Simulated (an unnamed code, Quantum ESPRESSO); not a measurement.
# Mg(0001), 3 layers, 2×2 cell, C on a top site: simulated STM images, part 2 of 5

Wanted: constant-height and constant-current maps of Mg(0001), 3 layers, 2×2 cell, C on a top site.

Quantum ESPRESSO 7.5; plane-wave DFT, PBE, GBRV ultrasoft pseudopotentials; geometry and cross-check by the unnamed code with PAW datasets.

So far. Step 2 (Relaxation with the unnamed code): The relaxation lowers the energy by 46 meV an atom. Held were the atoms numbered 1, 2, 3 and 4; the forces quoted are those on the free ones.

## Step 3: Self-consistent run

The faces differ, yet the run goes without a dipole correction: the window maps sit close to the surface, but its vacuum levels are no clean work functions.

Level of this step: plane-wave DFT, PBE, GBRV ultrasoft pseudopotentials (Quantum ESPRESSO 7.5).

The input, scf.in:

```
&control
  prefix = 'scf'
  outdir = './out'
  pseudo_dir = './pseudo'
  calculation = 'scf'
  tprnfor = .true.
/
&system
  ibrav = 0
  nat = 13
  ntyp = 2
  ecutwfc = 40
  ecutrho = 200
  occupations = 'smearing'
  smearing = 'gaussian'
  degauss = 0.01
/
&electrons
  conv_thr = 1e-07
  mixing_beta = 0.4
  electron_maxstep = 120
  mixing_mode = 'local-TF'
/
ATOMIC_SPECIES
  Mg  24.3050  mg_pbe_v1.4.uspp.F.UPF
  C   12.0110  c_pbe_v1.2.uspp.F.UPF
CELL_PARAMETERS angstrom
  6.42000000000225 0.00000000000000 0.00000000000000
  3.21000000000113 5.55988309229805 0.00000000000000
  0.00000000000000 0.00000000000000 22.21304000000000
ATOMIC_POSITIONS crystal
  Mg  0.000000000000 -0.000000000000 0.337639512600
  Mg  0.000000000000 0.500000000000 0.337639512600
  Mg  0.500000000000 -0.000000000000 0.337639512600
  Mg  0.500000000000 0.500000000000 0.337639512600
  Mg  0.333333333333 0.333333333333 0.479343521971
  Mg  0.344390438236 0.827804780882 0.455054383013
  Mg  0.827804780882 0.344390438236 0.455054383013
  Mg  0.827804780882 0.827804780882 0.455054383013
  Mg  0.000000000000 -0.000000000000 0.557736505412
  Mg  -0.001848554606 0.500924277303 0.608881179429
  Mg  0.500924277303 -0.001848554606 0.608881179429
  Mg  0.500924277303 0.500924277303 0.608881179429
  C   0.000000000000 -0.000000000000 0.650905213455
K_POINTS automatic
  6 6 1 0 0 0
```

Run with:

```
$ OMP_NUM_THREADS=1 mpirun -n 4 pw.x -nk 2 -in scf.in > scf.out
```

What it wrote:

```text
Program PWSCF v.7.5 starts
[citation notice left out]

     Parallel version (MPI & OpenMP), running on       4 processor cores
     Number of MPI processes:                 4
     Threads/MPI process:                     1

     MPI processes distributed on     1 nodes
[...]
Current dimensions of program PWSCF are:
     Max number of different atomic species (ntypx) = 10
     Max number of k-points (npk) =  40000
     Max angular momentum in pseudopotentials (lmaxx) =  4
     Message from routine setup:
     using ibrav=0 with symmetry is DISCOURAGED, use correct ibrav instead

     K-points division:     npool     =       2
     R & G space division:  proc/nbgrp/npool/nimage =       2
     Subspace diagonalization in iterative solution of the eigenvalue problem:
     a serial algorithm will be used

     Parallelization info
     --------------------
     sticks:   dense  smooth     PW     G-vecs:    dense   smooth      PW
     Min        1025     813    225               127738    91469   13469
     Max        1028     814    226               127739    91478   13470
     Sum        2053    1627    451               255477   182947   26939

     Using Slab Decomposition

     bravais-lattice index     =            0
     lattice parameter (alat)  =      12.1320  a.u.
     unit-cell volume          =    5350.6345 (a.u.)^3
     number of atoms/cell      =           13
     number of atomic types    =            2
     number of electrons       =       124.00
     number of Kohn-Sham states=           74
     kinetic-energy cutoff     =      40.0000  Ry
     charge density cutoff     =     200.0000  Ry
     scf convergence threshold =      1.0E-07
     mixing beta               =       0.4000
     number of iterations used =            8  local-TF  mixing
     Exchange-correlation= SLA  PW   PBE  PBE
                           (   1   4   3   4   0   0   0)

     celldm(1)=  12.132042  celldm(2)=   0.000000  celldm(3)=   0.000000
     celldm(4)=   0.000000  celldm(5)=   0.000000  celldm(6)=   0.000000

     crystal axes: (cart. coord. in units of alat)
               a(1) = (   1.000000   0.000000   0.000000 )
               a(2) = (   0.500000   0.866025   0.000000 )
               a(3) = (   0.000000   0.000000   3.459975 )

     reciprocal axes: (cart. coord. in units 2 pi/alat)
               b(1) = (  1.000000 -0.577350  0.000000 )
               b(2) = (  0.000000  1.154701  0.000000 )
               b(3) = (  0.000000  0.000000  0.289019 )

     PseudoPot. # 1 for Mg read from file:
     ./pseudo/mg_pbe_v1.4.uspp.F.UPF
     Pseudo is Ultrasoft, Zval = 10.0
     Generated by new atomic code, or converted to UPF format
     Using radial grid of  821 points,  7 beta functions with:
                l(1) =   0
                l(2) =   0
                l(3) =   0
                l(4) =   1
                l(5) =   1
                l(6) =   2
                l(7) =   2
     Q(r) pseudized with  8 coefficients,  rinner =    1.200   1.200   1.200
                                                       1.200   1.200

     PseudoPot. # 2 for C  read from file:
     ./pseudo/c_pbe_v1.2.uspp.F.UPF
     Pseudo is Ultrasoft + core correction, Zval =  4.0
     Generated by new atomic code, or converted to UPF format
     Using radial grid of  721 points,  4 beta functions with:
                l(1) =   0
                l(2) =   0
                l(3) =   1
                l(4) =   1
     Q(r) pseudized with  8 coefficients,  rinner =    1.100   1.100   1.100

     atomic species   valence    mass     pseudopotential
     Mg               10.00    24.30500     Mg( 1.00)
     C                 4.00    12.01100     C ( 1.00)

      6 Sym. Ops. (no inversion) found

   Cartesian axes

     site n.     atom                  positions (alat units)
         1        Mg     tau(   1) = (   0.0000000   0.0000000   1.1682243  )
         2        Mg     tau(   2) = (   0.2500000   0.4330127   1.1682243  )
         3        Mg     tau(   3) = (   0.5000000   0.0000000   1.1682243  )
         4        Mg     tau(   4) = (   0.7500000   0.4330127   1.1682243  )
         5        Mg     tau(   5) = (   0.5000000   0.2886751   1.6585166  )
         6        Mg     tau(   6) = (   0.7582928   0.7169000   1.5744768  )
         7        Mg     tau(   7) = (   1.0000000   0.2982509   1.5744768  )
         8        Mg     tau(   8) = (   1.2417072   0.7169000   1.5744768  )
         9        Mg     tau(   9) = (   0.0000000   0.0000000   1.9297544  )
        10        Mg     tau(  10) = (   0.2486136   0.4338131   2.1067137  )
        11        Mg     tau(  11) = (   0.5000000  -0.0016009   2.1067137  )
        12        Mg     tau(  12) = (   0.7513864   0.4338131   2.1067137  )
        13        C      tau(  13) = (   0.0000000   0.0000000   2.2521158  )

     number of k points=     7  Gaussian smearing, width (Ry)=  0.0100
                       cart. coord. in units 2pi/alat
        k(    1) = (   0.0000000   0.0000000   0.0000000), wk =   0.0555556
        k(    2) = (   0.0000000   0.1924501   0.0000000), wk =   0.3333333
        k(    3) = (   0.0000000   0.3849002   0.0000000), wk =   0.3333333
        k(    4) = (   0.0000000  -0.5773503   0.0000000), wk =   0.1666667
        k(    5) = (   0.1666667   0.2886751   0.0000000), wk =   0.3333333
        k(    6) = (   0.1666667  -0.6735753   0.0000000), wk =   0.6666667
        k(    7) = (   0.3333333  -0.5773503   0.0000000), wk =   0.1111111

     Dense  grid:   255477 G-vectors     FFT dimensions: (  60,  60, 192)

     Smooth grid:   182947 G-vectors     FFT dimensions: (  50,  50, 180)

     Initial potential from superposition of free atoms

     starting charge     120.3972, renormalised to     124.0000

     negative rho (up, down):  2.203E-03 0.000E+00
     Starting wfcs are   64 randomized atomic wfcs +   10 random wfcs

     Self-consistent Calculation

     iteration #  1     ecut=    40.00 Ry     beta= 0.40
     Davidson diagonalization with overlap
     ethr =  1.00E-02,  avg # of iterations =  6.7

     negative rho (up, down):  6.153E-03 0.000E+00

     total energy              =   -1515.14048662 Ry
     estimated scf accuracy    <       3.65784807 Ry

     iteration #  2     ecut=    40.00 Ry     beta= 0.40
[...]
negative rho (up, down):  1.031E-03 0.000E+00

[...]
total energy              =   -1514.78262753 Ry
     estimated scf accuracy    <       0.00011269 Ry

     iteration # 12     ecut=    40.00 Ry     beta= 0.40
[...]
negative rho (up, down):  2.458E-04 0.000E+00

[...]
total energy              =   -1514.78262247 Ry
     estimated scf accuracy    <       0.00000238 Ry

     iteration # 13     ecut=    40.00 Ry     beta= 0.40
[...]
negative rho (up, down):  2.201E-04 0.000E+00

[...]
total energy              =   -1514.78262319 Ry
     estimated scf accuracy    <       0.00000064 Ry

     iteration # 14     ecut=    40.00 Ry     beta= 0.40
[...]
negative rho (up, down):  1.908E-04 0.000E+00

[...]
total energy              =   -1514.78262318 Ry
     estimated scf accuracy    <       0.00000047 Ry

     iteration # 15     ecut=    40.00 Ry     beta= 0.40
[...]
negative rho (up, down):  1.550E-04 0.000E+00

[...]
End of self-consistent calculation

          k = 0.0000 0.0000 0.0000 ( 22765 PWs)   bands (ev):

   -77.1721 -77.1708 -77.1708 -76.9509 -76.9007 -76.8994 -76.8994 -76.8806
   -76.7805 -76.7791 -76.7791 -76.0634 -43.9638 -43.9618 -43.9618 -43.9287
   -43.9278 -43.9278 -43.9194 -43.9102 -43.9102 -43.7476 -43.7061 -43.7061
   -43.6916 -43.6894 -43.6894 -43.6675 -43.6594 -43.6594 -43.6515 -43.6508
   -43.6474 -43.6474 -43.6450 -43.6450 -43.5609 -43.5588 -43.5588 -43.5580
   -43.5473 -43.5473 -43.5366 -43.5352 -43.5352 -42.8590 -42.8590 -42.7992
    -9.1411  -6.7664  -5.3131  -3.7021  -2.4461  -2.2322  -2.2322  -2.0196
    -2.0196  -1.8953  -1.7207  -1.7207  -1.7140  -1.1682  -0.9770  -0.5808
    -0.5808  -0.2477  -0.2477  -0.0922   0.5152   0.9013   0.9013   0.9863
     1.9627   1.9627

          k = 0.0000 0.1925 0.0000 ( 22835 PWs)   bands (ev):

   -77.1720 -77.1709 -77.1708 -76.9509 -76.9006 -76.8995 -76.8994 -76.8806
   -76.7805 -76.7791 -76.7791 -76.0634 -43.9637 -43.9619 -43.9618 -43.9281
   -43.9273 -43.9272 -43.9198 -43.9113 -43.9104 -43.7476 -43.7059 -43.7056
   -43.6914 -43.6896 -43.6894 -43.6665 -43.6597 -43.6589 -43.6519 -43.6508
   -43.6487 -43.6477 -43.6449 -43.6449 -43.5608 -43.5589 -43.5588 -43.5570
   -43.5473 -43.5467 -43.5370 -43.5364 -43.5355 -42.8590 -42.8590 -42.7992
    -9.1284  -6.6356  -5.2057  -3.7369  -3.4376  -2.7383  -2.7230  -2.4317
    -2.0166  -1.8074  -1.5039  -1.2590  -1.2508  -1.0673  -0.9052  -0.5704
    -0.3636  -0.0607   0.0742   0.3790   0.8931   1.0191   1.0685   1.2342
     1.9687   2.0042

          k = 0.0000 0.3849 0.0000 ( 22877 PWs)   bands (ev):

   -77.1718 -77.1711 -77.1708 -76.9509 -76.9005 -76.8997 -76.8994 -76.8806
   -76.7803 -76.7793 -76.7791 -76.0634 -43.9634 -43.9622 -43.9618 -43.9279
   -43.9255 -43.9243 -43.9210 -43.9144 -43.9107 -43.7476 -43.7056 -43.7047
   -43.6911 -43.6899 -43.6894 -43.6643 -43.6594 -43.6574 -43.6533 -43.6521
   -43.6507 -43.6482 -43.6448 -43.6446 -43.5605 -43.5592 -43.5588 -43.5548
   -43.5470 -43.5451 -43.5391 -43.5385 -43.5357 -42.8590 -42.8590 -42.7992
    -9.1026  -6.2444  -4.9069  -4.6610  -3.7003  -3.1724  -3.1157  -2.9988
    -2.2844  -2.1069  -1.8911  -1.0216  -0.9355  -0.8149  -0.5913  -0.0659
     0.0837   0.3795   0.7058   1.2215   1.3763   1.3826   1.5454   1.5854
     2.2411   2.4215

          k = 0.0000-0.5774 0.0000 ( 22906 PWs)   bands (ev):

   -77.1716 -77.1712 -77.1708 -76.9509 -76.9003 -76.8999 -76.8994 -76.8806
   -76.7802 -76.7794 -76.7791 -76.0634 -43.9631 -43.9625 -43.9618 -43.9279
   -43.9240 -43.9224 -43.9214 -43.9173 -43.9109 -43.7476 -43.7054 -43.7042
   -43.6909 -43.6901 -43.6894 -43.6635 -43.6569 -43.6559 -43.6555 -43.6551
   -43.6508 -43.6484 -43.6448 -43.6444 -43.5603 -43.5594 -43.5588 -43.5536
   -43.5464 -43.5439 -43.5411 -43.5397 -43.5357 -42.8590 -42.8590 -42.7992
    -9.0896  -5.6553  -5.5281  -4.4945  -4.1458  -3.2668  -3.2433  -2.9766
    -2.5246  -2.3879  -1.9002  -1.0781  -0.8932  -0.8488  -0.3628   0.1672
     0.6046   0.7638   1.2889   1.2960   1.5144   1.5307   1.7381   1.8292
     2.2586   2.3843

          k = 0.1667 0.2887 0.0000 ( 22894 PWs)   bands (ev):

   -77.1719 -77.1710 -77.1708 -76.9509 -76.9005 -76.8997 -76.8994 -76.8806
   -76.7803 -76.7792 -76.7791 -76.0634 -43.9635 -43.9621 -43.9618 -43.9273
   -43.9270 -43.9249 -43.9206 -43.9133 -43.9108 -43.7476 -43.7056 -43.7050
   -43.6912 -43.6898 -43.6894 -43.6647 -43.6600 -43.6577 -43.6531 -43.6509
   -43.6504 -43.6483 -43.6448 -43.6447 -43.5606 -43.5591 -43.5588 -43.5554
   -43.5473 -43.5455 -43.5388 -43.5371 -43.5361 -42.8590 -42.8590 -42.7992
    -9.1091  -6.3745  -4.9949  -4.1336  -3.9514  -3.5133  -2.9424  -2.6606
    -1.8259  -1.7764  -1.6140  -1.5027  -1.1608  -1.0190  -0.8905   0.1134
     0.1289   0.2422   0.6764   0.7942   0.9434   1.2944   1.3845   1.8180
     2.0011   2.2326

          k = 0.1667-0.6736 0.0000 ( 22869 PWs)   bands (ev):

   -77.1716 -77.1712 -77.1708 -76.9509 -76.9003 -76.8999 -76.8994 -76.8806
   -76.7802 -76.7794 -76.7791 -76.0634 -43.9631 -43.9625 -43.9618 -43.9272
   -43.9251 -43.9224 -43.9215 -43.9164 -43.9112 -43.7476 -43.7052 -43.7044
   -43.6909 -43.6901 -43.6894 -43.6628 -43.6592 -43.6560 -43.6554 -43.6529
   -43.6508 -43.6490 -43.6447 -43.6445 -43.5603 -43.5594 -43.5588 -43.5533
   -43.5471 -43.5444 -43.5405 -43.5387 -43.5365 -42.8590 -42.8590 -42.7992
    -9.0898  -5.8562  -5.0762  -4.5831  -4.2588  -3.8610  -3.2784  -2.8520
    -2.1466  -2.0199  -1.6576  -1.2377  -0.8598  -0.6139  -0.2961  -0.1790
     0.0301   0.4774   0.8259   1.2785   1.4180   1.6270   1.8647   2.0413
     2.3369   2.6846

[...]
the Fermi energy is    -0.7025 ev

!    total energy              =   -1514.78262315 Ry
     estimated scf accuracy    <       0.00000005 Ry
     smearing contrib. (-TS)   =      -0.00461810 Ry
     internal energy E=F+TS    =   -1514.77800505 Ry

     The total energy is F=E-TS. E is the sum of the following terms:
     one-electron contribution =   -5320.07553242 Ry
     hartree contribution      =    2606.54425556 Ry
     xc contribution           =    -205.09864805 Ry
     ewald contribution        =    1403.85191986 Ry

     convergence has been achieved in  15 iterations

     negative rho (up, down):  1.550E-04 0.000E+00

     Forces acting on atoms (cartesian axes, Ry/au):

     atom    1 type  1   force =     0.00000000    0.00000000   -0.00112181
     atom    2 type  1   force =     0.00339142   -0.00195804    0.00045214
     atom    3 type  1   force =     0.00000000    0.00391608    0.00045214
     atom    4 type  1   force =    -0.00339142   -0.00195804    0.00045214
     atom    5 type  1   force =     0.00000000    0.00000000    0.00048707
     atom    6 type  1   force =     0.00011203   -0.00006468   -0.00006888
     atom    7 type  1   force =     0.00000000    0.00012936   -0.00006888
     atom    8 type  1   force =    -0.00011203   -0.00006468   -0.00006888
     atom    9 type  1   force =     0.00000000    0.00000000    0.00057174
     atom   10 type  1   force =    -0.00002165    0.00001250   -0.00011581
     atom   11 type  1   force =     0.00000000   -0.00002499   -0.00011581
     atom   12 type  1   force =     0.00002165    0.00001250   -0.00011581
     atom   13 type  2   force =     0.00000000    0.00000000   -0.00073934

     Total force =     0.007007     Total SCF correction =     0.000702
     SCF correction compared to forces is large: reduce conv_thr to get better values

[...]
=------------------------------------------------------------------------------=
   JOB DONE.
=------------------------------------------------------------------------------=
```

This step gave:

| Property | Result |
| --- | --- |
| free energy | -20609.6675 eV |
| energy at zero smearing | -20609.6361 eV |
| Fermi energy | -0.7025 eV |

## Step 4: Electrostatic potential

The electrostatic potential (plot_num = 11) is written and averaged over planes.

The input, pot.in:

```
&inputpp
  prefix = 'scf'
  outdir = './out'
  filplot = 'pot.dat'
  plot_num = 11
/
```

Run with:

```
$ OMP_NUM_THREADS=1 mpirun -n 4 pp.x -in pot.in > pot.out
```

What it wrote:

```text
[banner, memory and clock lines left out]
Program POST-PROC v.7.5 starts

          URL

     ./out/scf.save/

     IMPORTANT: XC functional enforced from input :
     Exchange-correlation= PBE
                           (   1   4   3   4   0   0   0)
     Any further DFT definition will be discarded
     Please, verify this is what you really want

     negative rho (up, down):  1.550E-04 0.000E+00

     Calling punch_plot, plot_num =  11
     Writing data to file  pot.dat
     Message from routine chdens:
     namelist plot not found or invalid, exiting
```

Read from the output:

| Quantity | Value |
| --- | --- |
| slope of the potential above | -0.07905 eV/Å |
| upper vacuum line continued to the top atoms, over the Fermi level | 4.854 eV |
| slope of the potential below | -0.07969 eV/Å |
| lower vacuum line continued to the bottom atoms, over the Fermi level | 3.644 eV |

Electrostatic potential energy of an electron; zero at the Fermi level. The potential energy, planar mean by z:

z (Å), potential energy, planar mean (eV) and a bar from the least value:
```
      0.0        4.2 #############################
      0.5        4.2 #############################
      1.0        4.2 #############################
      1.5        4.1 #############################
      2.0        4.1 #############################
      2.5        4.0 #############################
      3.0        4.0 #############################
      3.5        4.0 #############################
      4.0        3.9 #############################
      4.5        3.8 ############################
      5.0        3.7 ############################
      5.5        3.4 ############################
      6.0        2.5 ##########################
      6.5        0.3 ######################
      7.0       -4.9 ############
      7.5      -10.8 
      8.0       -4.7 ############
      8.5        0.3 ######################
      9.0        1.0 #######################
      9.5       -2.0 #################
     10.0       -8.5 #####
     10.5       -7.5 #######
     11.0       -2.2 #################
     11.5        0.7 ######################
     12.0        0.0 #####################
     12.5       -2.1 #################
     13.0       -3.8 ##############
     13.5       -7.6 ######
     14.0       -3.9 #############
     14.5       -1.1 ###################
     15.0        2.5 ##########################
     15.5        4.1 #############################
     16.0        4.6 ##############################
     16.5        4.6 ##############################
     17.0        4.6 ##############################
     17.5        4.6 ##############################
     18.0        4.6 ##############################
     18.5        4.5 ##############################
     19.0        4.5 ##############################
     19.5        4.5 ##############################
     20.0        4.4 ##############################
     20.5        4.4 #############################
     21.0        4.3 #############################
     21.5        4.3 #############################
     22.0        4.3 #############################
```

The vacuum slopes by 79 meV/Å, alike on both sides: the field of the images of an uncorrected polar slab, so these levels are no clean work functions.

(Part 2 of 5 ends here.)

[Logs are printed without paths, hosts, clocks, repeated set-up lines and the standing remarks that a program may print on its own settings, such as how far it seeks lower states.]

[Hosts, paths, dates, database ids (printed as entryN), source tags and the programs' standing remarks are cut or masked in the printed files.]

[Maps of the electrostatic potential energy from the unnamed code leave out the sawtooth potential of an applied field or a dipole correction, so their vacuum need not be flat; planar profiles and work functions include it.]
